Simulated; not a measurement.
# Dielectric response of RbCl (001) films

How well do thin rocksalt RbCl (001) films screen a perpendicular field?

Program: an electronic-structure code. Level of theory: plane-wave DFT, PBE, built-in PAW (set soft_1); PAW set soft_1, in the first sound run; inputs show where later runs differ. Results are calculated unless marked as measured.

**1. Starting point**

The cell holds 6 atoms: 3 Rb and 3 Cl. Cell: a = 4.653 Å, b = 4.653 Å, c = 24.580 Å, α = 90.0°, β = 90.0°, γ = 90.0°. It derives from RbCl (rocksalt RbCl). Vacuum lies along c.

**2. Relaxing the film, 6 atoms, units 3**

The structure is relaxed first, because levels and dipoles at a surface follow the positions of the outer atoms.

File input.yaml:

```yaml
crystal:
  lattice:
    - [4.65276262, 0.0, 0.0]
    - [0.0, 4.65276262, 0.0]
    - [0.0, 0.0, 24.58]
  atoms:
    - { symbol: Rb, position: [0.5, 0.5, 0.3661513426] }
    - { symbol: Cl, position: [0.0, 0.0, 0.3661513426] }
    - { symbol: Rb, position: [0.0, 0.0, 0.5] }
    - { symbol: Cl, position: [0.5, 0.5, 0.5] }
    - { symbol: Rb, position: [0.5, 0.5, 0.6338486574] }
    - { symbol: Cl, position: [0.0, 0.0, 0.6338486574] }
kpoints:
  mp_grid: { grid: [6, 6, 1] }
hamiltonian:
  xc: pbe
  pseudopotentials: { kind: paw, paw: { folder: soft_1 } }
scf:
  occupations: { method: fixed }
  convergence: { dr2_threshold: 1.0e-09 }
efield:
  axis: 3
  dipole_correction: true
  ramp_position: 0.97
  ramp_width: 0.06
relax:
  f_tol: 0.003
  max_steps: 100
output:
  write_potential: true
  write_density: true
  volumetric_format: npy
```

Command:

```console
$ dft run input.yaml --threads 4 --pin off --max-ram 8192MiB --backend cpu --events-out ev --progress --plain --runs-dir out
```

Numbers of over 12 decimals in the logs are rounded to 6 here.

Output:

```text
Engine: dft, aarch64-unknown-linux-gnu
Pseudopotentials: kind: paw
Pseudopotential: Rb, paw, valence charge 9, recommended cutoff 420 eV (normal), soft_1/Rb.paw
Pseudopotential: Cl, paw, valence charge 7, recommended cutoff 420 eV (normal), soft_1/Cl.paw
Functional definition: PBE
  parameter kappa = 0.804
  parameter beta = 0.066725
  exchange = pbe_x(kappa = kappa, mu = beta*pi^2/3)
  correlation = pbe_c(beta = beta)
Crystal: 6 atoms, lattice volume = 532.113 Å³
Basis set: ecut = 420 eV, 10395 PW (Γ), exchange–correlation on 64×64×360 points (8 copies of the dense FFT grid, shifted against one another)
Bands: 30, of which v1, the nominal top of the filled ones, is band 24 counted from 1 (23 counted from 0)
Symmetry: 8 space group operations
k-points: 10 of 36
Non-local potential: Rb, projectors of the file, l = 0: 3, l = 1: 2, l = 2: 2
Non-local potential: Cl, projectors of the file, l = 0: 2, l = 1: 2, l = 2: 1
PAW form: soft (Blöchl's): semilocal exchange-correlation on the pseudo side does not see the compensation charge
PAW one-centre angular grid: Rb, 110 points (default); XC on 64 Gauss nodes
PAW one-centre angular grid: Cl, 110 points (default); XC on 64 Gauss nodes
Initial density: superposition of atomic densities (neutral atoms: chi_scale 0, normalization atom)
Initial wavefunctions: pseudopotential atomic-orbital guess
Functional: x = pbe(κ = 0.804, μ = 0.219515), c = pbe(β = 0.066725)
SCF iter   1: F=—  HF=-13053.680495 eV  |F-HF|=—  |Δ(HF+E_count)|=         —  Δρ=1.73e-2  dr2=4.60e0  ethr=3.10e-3  p=0.000 e·Å  D=1.90e-14 V/Å  ΔV_dip=-0.00 eV  dr2_dipole=1.05e-10  V_vac-E_F(+/−)=9.69/9.69 eV  ⟨swp⟩=6.0  Hψ=1195  notcnv=0  defer=35
efield: sawtooth ramp at fractional position 0.9700 (set: `efield.ramp_position`, or a place that a band, a saddle search or an elastic batch's reference lends), width 0.0600; the density the first Hamiltonian is built on has a dipole p = 0.000 e·Å; the dipole correction subtracts the counter field D = 1.90e-14 V/Å, which shifts the + side's vacuum level by -0.00 eV against the − side's; the planar-averaged density in the ramp window peaks in size at 3.6e-7 e/Å³
preconditioner: auto → Resta (q_TF=auto, 1.827 Å⁻¹)  ε∞=1.7  [insulator: Δε(μ)=6.071 eV  Ē_g=12.822 eV  n_scr=50 (ndim 8)  ℏωp=10.4 eV  f_vac=0.535  ε∞_Penn≈1.7  vacuum switching on, ρ_ref=1.2e-2 e/Å³]
SCF iter   2: F=—  HF=-13052.086052 eV  |F-HF|=—  |Δ(HF+E_count)|=    1.59e0  Δρ=6.45e-3  dr2=3.43e-1  ethr=3.10e-3  p=0.000 e·Å  D=2.01e-6 V/Å  ΔV_dip=-0.00 eV  dr2_dipole=2.04e-9  V_vac-E_F(+/−)=7.16/7.16 eV  ⟨swp⟩=2.8  Hψ=659  notcnv=0  defer=34
density mixer auto → msr1: gapped (density of states about μ 0.00 of a free-electron gas's, 50 screened modes)
SCF iter   3: F=—  HF=-13052.052850 eV  |F-HF|=—  |Δ(HF+E_count)|=   3.32e-2  Δρ=3.16e-3  dr2=6.71e-2  ethr=7.14e-4  p=-0.000 e·Å  D=-1.31e-5 V/Å  ΔV_dip=0.00 eV  dr2_dipole=1.25e-9  V_vac-E_F(+/−)=6.43/6.43 eV  ⟨swp⟩=2.4  Hψ=420  notcnv=0  defer=38
SCF iter   4: F=—  HF=-13052.059701 eV  |F-HF|=—  |Δ(HF+E_count)|=   6.85e-3  Δρ=3.78e-4  dr2=4.28e-4  ethr=1.40e-4  p=0.000 e·Å  D=1.70e-5 V/Å  ΔV_dip=-0.00 eV  dr2_dipole=3.81e-9  V_vac-E_F(+/−)=5.97/5.97 eV  ⟨swp⟩=3.2  Hψ=417  notcnv=0  defer=39
SCF iter   5: F=—  HF=-13052.060056 eV  |F-HF|=—  |Δ(HF+E_count)|=   3.55e-4  Δρ=9.32e-5  dr2=5.43e-5  ethr=8.91e-7  p=-0.000 e·Å  D=-1.20e-5 V/Å  ΔV_dip=0.00 eV  dr2_dipole=2.27e-9  V_vac-E_F(+/−)=5.97/5.97 eV  ⟨swp⟩=3.5  Hψ=530  notcnv=0  defer=39
SCF iter   6: F=—  HF=-13052.060071 eV  |F-HF|=—  |Δ(HF+E_count)|=   1.55e-5  Δρ=2.79e-5  dr2=5.32e-6  ethr=1.13e-7  p=0.000 e·Å  D=5.34e-6 V/Å  ΔV_dip=-0.00 eV  dr2_dipole=4.49e-10  V_vac-E_F(+/−)=5.97/5.97 eV  ⟨swp⟩=2.0  Hψ=521  notcnv=0  defer=39
SCF iter   7: F=—  HF=-13052.060071 eV  |F-HF|=—  |Δ(HF+E_count)|=   6.88e-7  Δρ=3.56e-6  dr2=9.35e-8  ethr=1.11e-8  p=-0.000 e·Å  D=-8.29e-7 V/Å  ΔV_dip=0.00 eV  dr2_dipole=5.88e-12  V_vac-E_F(+/−)=5.97/5.97 eV  ⟨swp⟩=2.1  Hψ=498  notcnv=0  defer=38
SCF iter   8: F=—  HF=-13052.060168 eV  |F-HF|=—  |Δ(HF+E_count)|=   9.75e-5  Δρ=1.38e-6  dr2=1.43e-8  ethr=1.95e-10  p=0.000 e·Å  D=1.98e-7 V/Å  ΔV_dip=-0.00 eV  dr2_dipole=6.60e-13  V_vac-E_F(+/−)=5.97/5.97 eV  ⟨swp⟩=3.4  Hψ=612  notcnv=0  defer=38
SCF iter   9: F=—  HF=-13052.060168 eV  |F-HF|=—  |Δ(HF+E_count)|=   3.40e-9  Δρ=4.24e-7  dr2=1.44e-9  ethr=2.98e-11  p=-0.000 e·Å  D=-4.58e-8 V/Å  ΔV_dip=0.00 eV  dr2_dipole=2.28e-14  V_vac-E_F(+/−)=5.97/5.97 eV  ⟨swp⟩=2.1  Hψ=484  notcnv=0  defer=38
SCF iter  10: F=-13052.060168 eV  HF=-13052.060168 eV  |F-HF|=2.18e-11  |Δ(HF+E_count)|=  4.47e-10  Δρ=1.14e-7  dr2=7.70e-11  ethr=2.08e-12  p=-0.000 e·Å  D=-2.86e-8 V/Å  ΔV_dip=0.00 eV  dr2_dipole=1.01e-14  V_vac-E_F(+/−)=5.97/5.97 eV  ⟨swp⟩=8.0  Hψ=1792  notcnv=0
SCF 1 converged in 10 iterations: F = -13052.060168 eV  dr2 = 7.70e-11
  greatest PAW one-centre occupation: 0.973 electrons in one spin orbital (limit 2), on the Rb atom at site 2 (counted from 0), in its partial waves of l = 0
relax step   1: F+E_penalty+E_count = -13052.06016813 eV  Δ(F+E_penalty+E_count) = +0.000e0 eV  max|allowed force component| = 6.154e-2 eV/Å  Δτ_max = 0.0000 Å  (10 SCF iters, accepted)
Initial density: handed on by an earlier stage of this run
Initial wavefunctions: those handed on with the density
iter 1 solved again at ethr=1.01e-5 eV; its pass at ethr=3.10e-3 eV (dr2=4.87e-3 eV) is discarded
SCF iter   1: F=—  HF=-13052.064474 eV  |F-HF|=—  |Δ(HF+E_count)|=         —  Δρ=4.39e-4  dr2=4.50e-3  ethr=1.01e-5  p=-0.000 e·Å  D=-2.86e-8 V/Å  ΔV_dip=0.00 eV  dr2_dipole=2.65e-14  V_vac-E_F(+/−)=5.97/5.97 eV  ⟨swp⟩=4.0  Hψ=1043  notcnv=0  defer=39
efield: sawtooth ramp at fractional position 0.9700 (set: `efield.ramp_position`, or a place that a band, a saddle search or an elastic batch's reference lends), width 0.0600; the density the first Hamiltonian is built on has a dipole p = -0.000 e·Å; the dipole correction subtracts the counter field D = -2.86e-8 V/Å, which shifts the + side's vacuum level by +0.00 eV against the − side's; the planar-averaged density in the ramp window peaks in size at 1.9e-7 e/Å³
preconditioner: auto → Resta (q_TF=auto, 1.827 Å⁻¹)  ε∞=1.7  [insulator: Δε(μ)=4.749 eV  Ē_g=12.120 eV  n_scr=50 (ndim 8)  ℏωp=10.4 eV  f_vac=0.583  ε∞_Penn≈1.7  vacuum switching on, ρ_ref=1.1e-2 e/Å³]
[...]
SCF iter   2: F=—  HF=-13052.064511 eV  |F-HF|=—  |Δ(HF+E_count)|=   5.52e-4  Δρ=1.86e-4  dr2=1.82e-4  ethr=6.20e-6  p=-0.000 e·Å  D=-5.38e-8 V/Å  ΔV_dip=0.00 eV  dr2_dipole=2.29e-15  V_vac-E_F(+/−)=6.01/6.01 eV  ⟨swp⟩=2.7  Hψ=487  notcnv=0  defer=40  κ⁻¹=1.0e0(r=1)
density mixer auto → broyden: gapped, where msr1 would fit the directions that read negative (density of states about μ 0.00 of a free-electron gas's, 50 screened modes)
SCF iter   3: F=—  HF=-13052.064540 eV  |F-HF|=—  |Δ(HF+E_count)|=   2.93e-5  Δρ=8.69e-5  dr2=4.31e-5  ethr=3.79e-7  p=-0.000 e·Å  D=-4.29e-8 V/Å  ΔV_dip=0.00 eV  dr2_dipole=8.71e-15  V_vac-E_F(+/−)=6.01/6.01 eV  ⟨swp⟩=2.3  Hψ=400  notcnv=0  defer=40  κ⁻¹=2.0e-2(r=2)
SCF iter   4: F=—  HF=-13052.064553 eV  |F-HF|=—  |Δ(HF+E_count)|=   1.30e-5  Δρ=1.35e-5  dr2=6.68e-7  ethr=8.99e-8  p=-0.000 e·Å  D=-8.73e-8 V/Å  ΔV_dip=0.00 eV  dr2_dipole=2.20e-17  V_vac-E_F(+/−)=6.00/6.00 eV  ⟨swp⟩=3.2  Hψ=473  notcnv=0  defer=40  κ⁻¹=6.2e-4(r=3)
SCF iter   5: F=—  HF=-13052.064661 eV  |F-HF|=—  |Δ(HF+E_count)|=   1.08e-4  Δρ=5.27e-6  dr2=9.90e-8  ethr=1.39e-9  p=-0.000 e·Å  D=-8.92e-8 V/Å  ΔV_dip=0.00 eV  dr2_dipole=3.77e-15  V_vac-E_F(+/−)=6.00/6.00 eV  ⟨swp⟩=2.2  Hψ=475  notcnv=0  defer=34  κ⁻¹=7.0e-5(r=4)
SCF iter   6: F=—  HF=-13052.064661 eV  |F-HF|=—  |Δ(HF+E_count)|=   1.08e-7  Δρ=9.81e-7  dr2=2.97e-9  ethr=2.06e-10  p=-0.000 e·Å  D=-6.53e-8 V/Å  ΔV_dip=0.00 eV  dr2_dipole=2.47e-14  V_vac-E_F(+/−)=6.00/6.00 eV  ⟨swp⟩=3.0  Hψ=523  notcnv=0  defer=37  κ⁻¹=3.7e-6(r=5)
SCF iter   7: F=-13052.064661 eV  HF=-13052.064661 eV  |F-HF|=7.46e-10  |Δ(HF+E_count)|=   6.12e-9  Δρ=3.05e-7  dr2=3.90e-10  ethr=2.08e-12  p=-0.000 e·Å  D=-1.17e-7 V/Å  ΔV_dip=0.00 eV  dr2_dipole=7.47e-15  V_vac-E_F(+/−)=6.00/6.00 eV  ⟨swp⟩=8.0  Hψ=1834  notcnv=0
SCF 3 converged in 7 iterations: F = -13052.064661 eV  dr2 = 3.90e-10
relax step   3: F+E_penalty+E_count = -13052.06466144 eV  Δ(F+E_penalty+E_count) = -1.160e-3 eV  max|allowed force component| = 3.375e-3 eV/Å  Δτ_max = 0.0284 Å  (7 SCF iters, accepted)
SCF iter   1: F=—  HF=-13052.064581 eV  |F-HF|=—  |Δ(HF+E_count)|=         —  Δρ=4.03e-5  dr2=4.15e-5  ethr=4.69e-7  p=-0.000 e·Å  D=-1.17e-7 V/Å  ΔV_dip=0.00 eV  dr2_dipole=2.60e-13  V_vac-E_F(+/−)=6.00/6.00 eV  ⟨swp⟩=3.0  Hψ=591  notcnv=0  defer=40
efield: sawtooth ramp at fractional position 0.9700 (set: `efield.ramp_position`, or a place that a band, a saddle search or an elastic batch's reference lends), width 0.0600; the density the first Hamiltonian is built on has a dipole p = -0.000 e·Å; the dipole correction subtracts the counter field D = -1.17e-7 V/Å, which shifts the + side's vacuum level by +0.00 eV against the − side's; the planar-averaged density in the ramp window peaks in size at 4.2e-8 e/Å³
preconditioner: auto → Resta (q_TF=auto, 1.827 Å⁻¹)  ε∞=1.7  [insulator: Δε(μ)=4.756 eV  Ē_g=12.153 eV  n_scr=50 (ndim 8)  ℏωp=10.4 eV  f_vac=0.581  ε∞_Penn≈1.7  vacuum switching on, ρ_ref=1.1e-2 e/Å³]
SCF iter   2: F=—  HF=-13052.064585 eV  |F-HF|=—  |Δ(HF+E_count)|=   4.61e-6  Δρ=1.95e-5  dr2=1.91e-6  ethr=8.64e-8  p=0.000 e·Å  D=1.71e-8 V/Å  ΔV_dip=-0.00 eV  dr2_dipole=6.92e-15  V_vac-E_F(+/−)=6.01/6.01 eV  ⟨swp⟩=2.0  Hψ=453  notcnv=0  defer=38  κ⁻¹=1.0e0(r=1)
density mixer auto → broyden: gapped, where msr1 would fit the directions that read negative (density of states about μ 0.00 of a free-electron gas's, 50 screened modes)
SCF iter   3: F=—  HF=-13052.064671 eV  |F-HF|=—  |Δ(HF+E_count)|=   8.61e-5  Δρ=8.64e-6  dr2=4.07e-7  ethr=3.98e-9  p=0.000 e·Å  D=4.15e-8 V/Å  ΔV_dip=-0.00 eV  dr2_dipole=1.49e-15  V_vac-E_F(+/−)=6.01/6.01 eV  ⟨swp⟩=2.3  Hψ=463  notcnv=0  defer=20  κ⁻¹=1.6e-2(r=2)
SCF iter   4: F=—  HF=-13052.064671 eV  |F-HF|=—  |Δ(HF+E_count)|=   1.94e-8  Δρ=1.48e-6  dr2=6.53e-9  ethr=8.47e-10  p=0.000 e·Å  D=2.72e-8 V/Å  ΔV_dip=-0.00 eV  dr2_dipole=1.65e-14  V_vac-E_F(+/−)=6.01/6.01 eV  ⟨swp⟩=2.7  Hψ=487  notcnv=0  defer=20  κ⁻¹=3.5e-4(r=3)
SCF iter   5: F=-13052.064671 eV  HF=-13052.064671 eV  |F-HF|=1.02e-9  |Δ(HF+E_count)|=   3.47e-9  Δρ=5.56e-7  dr2=9.93e-10  ethr=2.08e-12  p=0.000 e·Å  D=6.94e-8 V/Å  ΔV_dip=-0.00 eV  dr2_dipole=2.36e-15  V_vac-E_F(+/−)=6.01/6.01 eV  ⟨swp⟩=8.3  Hψ=1873  notcnv=0
SCF 4 converged in 5 iterations: F = -13052.064671 eV  dr2 = 9.93e-10
relax step   4: F+E_penalty+E_count = -13052.06467144 eV  Δ(F+E_penalty+E_count) = -9.993e-6 eV  max|allowed force component| = 1.907e-4 eV/Å  Δτ_max = 0.0031 Å  (5 SCF iters, accepted)
NSCF: frozen V_eff on 10 k-points
the search or the solves at the SCF's close may have found levels that the self-consistency loop had missed (the run counts none). By its estimate they hold under 1e-12 electrons; where the run keeps them, the occupations were computed again with them
the band table was solved once a step of the walk had ended and its energy, with any forces and stress, was formed, with the checks that follow a solve (2108 applications of the Hamiltonian). They found nothing against the state; the energy, forces and stress were not computed again (output.eigenvalues in the input reference)
SCF converged after 5 iterations
Stability not checked: this state was not tested for a lower state beside it, because the mixer in use, unlike msr1, does not test its closes by its own steps (another_mixer; see scf.mixing.algorithm and scf.lower_state_search)
Free energy (F): -13052.064671 eV
Harris-Foulkes:  -13052.064671 eV  (|F-HF|=1.02e-9)
Internal energy: -13052.064671 eV  (E = F + TS)
E sigma→0 (E₀):  -13052.064671 eV
Fermi energy:    -3.134662 eV
Dipole field:    D = 0.000000 V/Å  (p = 0.000000 e·Å, saw-weighted, corrected)
Work function:   Φ+ = 6.0059 eV   Φ− = 6.0059 eV
Levels:          The Fermi level and band energies are counted from a zero that moves with the ramp; work functions are not
--- Per-component energies (eV) ---
  E_band       = -522.886867
  E_kinetic    = 1003.374496
  E_local      = -17115.449591  (includes V_loc(G=0)·N_el)
  E_nonlocal   = 655.998791
  E_hartree    = 7902.049819
  E_xc         = -697.865950
  E_vxc        = -741.221485  (∫ρ·V_xc dr)
  E_paw        = -9844.587862  (= ΣΔE_a)
  E_vpaw       = -129.687648  (= ΣTr[D̂ρ^β])
  E_aug_tail   = 0.000273  (compensation charges beyond the density's cutoff)
  E_efield     = 0.000000  (sawtooth field / dipole correction)
  E_vefield    = -0.000000  (∫n·V_field dr)
  E_ewald      = 5044.415353
  E_smearing   = -0.000000  (= −TS)
  E_closure    = 0.000000  (closes the sum)
  Σ components = -13052.064671   (vs F -13052.064671, Δ=0.00e0)
--- Forces (eV/Å), atoms counted from 1 ---
  atom   1  Rb     0.00000000     0.00000000    -0.00019066
  atom   2  Cl     0.00000000     0.00000000     0.00005371
  atom   3  Rb     0.00000000     0.00000000    -0.00000036
  atom   4  Cl     0.00000000     0.00000000     0.00000046
  atom   5  Rb     0.00000000     0.00000000     0.00019024
  atom   6  Cl     0.00000000     0.00000000    -0.00005339
  max |Σ_I F_I| component: 1.49e-9 eV/Å
--- Band table (eV; the first three rows and the last of 10) ---
  k-point 0: bands = [... 20 lower, -3.1483, -3.1483, -3.1347, -3.1347, 1.6231, 1.9813, 2.7094, 3.1473, ... 2 higher]
  k-point 1: bands = [... 20 lower, -3.3121, -3.2318, -3.2184, -3.2069, 1.9427, 2.2243, 2.9594, 3.4736, ... 2 higher]
  k-point 2: bands = [... 20 lower, -3.3614, -3.3537, -3.3454, -3.2559, 2.6758, 2.8346, 3.6312, 4.0406, ... 2 higher]
  k-point 9: bands = [... 20 lower, -3.3273, -3.2882, -3.2882, -3.1793, 3.2649, 3.2649, 4.1158, 4.1158, ... 2 higher]
--- Relaxed structure (4 steps of the walk, 4 accepted, 0 SCFs on fresh bases) ---
  F+E_penalty+E_count = -13052.06467144 eV   max|allowed force component| = 1.907e-4 eV/Å
  atoms:
    - { symbol: Rb, position: [0.5, 0.5, 0.364382] }
    - { symbol: Cl, position: [0, 0.0, 0.363526] }
    - { symbol: Rb, position: [0, 0.0, 0.500000] }
    - { symbol: Cl, position: [0.5, 0.5, 0.500000] }
    - { symbol: Rb, position: [0.5, 0.5, 0.635618] }
    - { symbol: Cl, position: [0, 0.0, 0.636474] }
```

The job ended after 13 s (4 threads of Arm Neoverse V1, shared host; peak memory 0.74 GiB).

The steps of the relaxation:

```tsv
step	energy less that of the first step (eV)	largest force component (eV/Å)
1	0.0000	0.0615
2	-0.0033	0.0238
3	-0.0045	0.0034
4	-0.0045	0.0002
```

Forces are held to the 8 operations that the run works with; a distortion that breaks them can't arise in this run.

The atoms that moved most (Å):

```tsv
atom	dx	dy	dz	length
Cl2	0.000	0.000	-0.065	0.065
Cl6	0.000	0.000	0.065	0.065
Rb5	0.000	0.000	0.043	0.043
Rb1	0.000	0.000	-0.043	0.043
```

Final coordinates:

```xyz
6
Lattice="4.6528 0.0000 0.0000 0.0000 4.6528 0.0000 0.0000 0.0000 24.5800" Properties=species:S:1:pos:R:3
Rb    2.3264    2.3264    8.9565
Cl    0.0000    0.0000    8.9355
Rb    0.0000    0.0000   12.2900
Cl    2.3264    2.3264   12.2900
Rb    2.3264    2.3264   15.6235
Cl    0.0000    0.0000   15.6445
```

Numbers from this step:

- gap on the k-mesh: 4.758 eV
- dipole along the normal: 8.64e-8 e·Å
- ionisation energy, upper face: 6.006 eV
- electron affinity, upper face: 1.248 eV

Running mean over 3.29 Å of the planar mean; the ramp of the sawtooth is left out. The electron's electrostatic potential energy less the highest filled level by z:

```tsv
z (Å)	electron's electrostatic potential energy less the highest filled level (eV)
3.5	6.01
4.0	6.01
4.5	6.01
5.0	6.00
5.5	5.99
6.0	5.94
6.5	5.69
7.0	4.55
7.5	2.34
8.0	0.899
8.5	0.546
9.0	0.480
9.5	0.480
10.0	0.554
10.5	0.681
11.0	0.622
11.5	0.490
12.0	0.459
12.5	0.457
13.0	0.481
13.5	0.598
14.0	0.686
14.5	0.578
15.0	0.484
15.5	0.477
16.0	0.527
16.5	0.793
17.0	2.03
17.5	4.23
18.0	5.60
18.5	5.92
19.0	5.99
19.5	6.00
20.0	6.00
20.5	6.01
21.0	6.01
21.5	6.01
```

The relaxation took 4 steps and lowered the energy by 0.0045 eV; the largest force on the free atoms ends at 1.9e-4 eV/Å.

The gap is 4.76 eV, with the valence edge 6.01 eV and the conduction edge 1.25 eV under the upper vacuum level.

**3. Single point on the relaxed film, 6 atoms, units 3**

The film was relaxed beforehand; a single point on the relaxed positions gives its levels and potential.

input.yaml, the sections that differ from step 2:

```yaml
crystal:
  lattice:
    - [4.65276262, 0.0, 0.0]
    - [0.0, 4.65276262, 0.0]
    - [0.0, 0.0, 24.58]
  atoms:
    - { symbol: Rb, position: [0.5, 0.5, 0.3643817579] }
    - { symbol: Cl, position: [0.0, 0.0, 0.3635260552] }
    - { symbol: Rb, position: [0.0, 0.0, 0.5000000032] }
    - { symbol: Cl, position: [0.5, 0.5, 0.4999999964] }
    - { symbol: Rb, position: [0.5, 0.5, 0.6356182454] }
    - { symbol: Cl, position: [0.0, 0.0, 0.6364739419] }
output:
  eigenvalues: true
  write_potential: true
  write_density: true
  volumetric_format: npy
# kpoints, hamiltonian, scf, efield: as in step 2
# relax: removed
```

Output:

```text
[...]
Crystal: 6 atoms, lattice volume = 532.113 Å³
Basis set: ecut = 420 eV, 10395 PW (Γ)
Bands: 30, of which v1, the nominal top of the filled ones, is band 24 counted from 1 (23 counted from 0)
Symmetry: 8 space group operations
k-points: 10 of 36
[...]
SCF iter   1: F=—  HF=-13053.684258 eV  |F-HF|=—  |Δ(HF+E_count)|=         —  Δρ=1.74e-2  dr2=4.61e0  ethr=3.10e-3  p=-0.000 e·Å  D=-1.28e-13 V/Å  ΔV_dip=0.00 eV  dr2_dipole=2.97e-10  V_vac-E_F(+/−)=9.68/9.68 eV  ⟨swp⟩=5.9  Hψ=1182  notcnv=0  defer=35
[...]
SCF iter  10: F=-13052.064706 eV  HF=-13052.064706 eV  |F-HF|=7.28e-12  |Δ(HF+E_count)|=  2.91e-11  Δρ=1.09e-7  dr2=7.26e-11  ethr=2.08e-12  p=0.000 e·Å  D=6.55e-8 V/Å  ΔV_dip=-0.00 eV  dr2_dipole=9.14e-16  V_vac-E_F(+/−)=6.01/6.01 eV  ⟨swp⟩=14.4  Hψ=1449  notcnv=0
SCF 1 converged in 10 iterations: F = -13052.064706 eV  dr2 = 7.26e-11
[...]
WARN: The output density's exchange-correlation potential varies sharply where the density is thin. Do not read a vacuum level from v_tot or v_xc, or from such a field of the output density. On a cell that repeats whose density bears no net charge and no dipole along the vacuum's axis use v_es (v_loc + v_h of the components); under efield.dipole_correction with no amplitude use v_es + v_field, which holds any externa [...]
SCF converged after 10 iterations
Free energy (F): -13052.064706 eV
[...]
Internal energy: -13052.064706 eV  (E = F + TS)
E sigma→0 (E₀):  -13052.064706 eV
Fermi energy:    -3.134635 eV
Dipole field:    D = 0.000000 V/Å  (p = 0.000000 e·Å, saw-weighted, corrected)
Work function:   Φ+ = 6.0059 eV   Φ− = 6.0059 eV
[...]
--- Band table (eV; the first three rows and the last of 10) ---
  k-point 0: bands = [... 20 lower, -3.1482, -3.1482, -3.1346, -3.1346, 1.6234, 1.9820, 2.7017, 3.1473, ... 2 higher]
  k-point 1: bands = [... 20 lower, -3.3121, -3.2318, -3.2184, -3.2069, 1.9430, 2.2250, 2.9503, 3.4585, ... 2 higher]
  k-point 2: bands = [... 20 lower, -3.3614, -3.3536, -3.3454, -3.2559, 2.6761, 2.8355, 3.6208, 4.0165, ... 2 higher]
  k-point 9: bands = [... 20 lower, -3.3273, -3.2881, -3.2881, -3.1793, 3.2648, 3.2648, 4.1159, 4.1159, ... 2 higher]
```

Run time: 5.5 s. Hardware: 4 threads; peak memory 0.74 GiB; 20 s of CPU time.

Numbers from this step:

- dipole along the normal: 1.19e-7 e·Å

Running mean over 3.29 Å of the planar mean; the ramp of the sawtooth is left out. Electron's electrostatic potential energy less the highest filled level against z:

z (Å), electron's electrostatic potential energy less the highest filled level (eV) and a bar:
```
        4       6.01 ##############################
        5       6.00 ##############################
        6       5.94 ##############################
        7       4.55 ######################
        8       0.90 ##
        9       0.48 
       10       0.55 #
       11       0.62 #
       12       0.46 
       13       0.48 
       14       0.69 #
       15       0.48 
       16       0.53 
       17       2.03 ########
       18       5.60 ############################
       19       5.99 ##############################
       20       6.00 ##############################
       21       6.01 ##############################
```

The gap is 4.76 eV, with the valence edge 6.01 eV and the conduction edge 1.25 eV under the upper vacuum level.

(Continued in part 2 of 5.)

[Logs are printed without paths, hosts, clocks, repeated set-up lines and the standing remarks that a program may print on its own settings, such as how far it seeks lower states.]

[Hosts, paths, dates, database ids (printed as entryN), source tags and the programs' standing remarks are cut or masked in the printed files.]

[Maps of the electrostatic potential energy from the program leave out the sawtooth potential of an applied field or a dipole correction, so their vacuum need not be flat; planar profiles and work functions include it.]
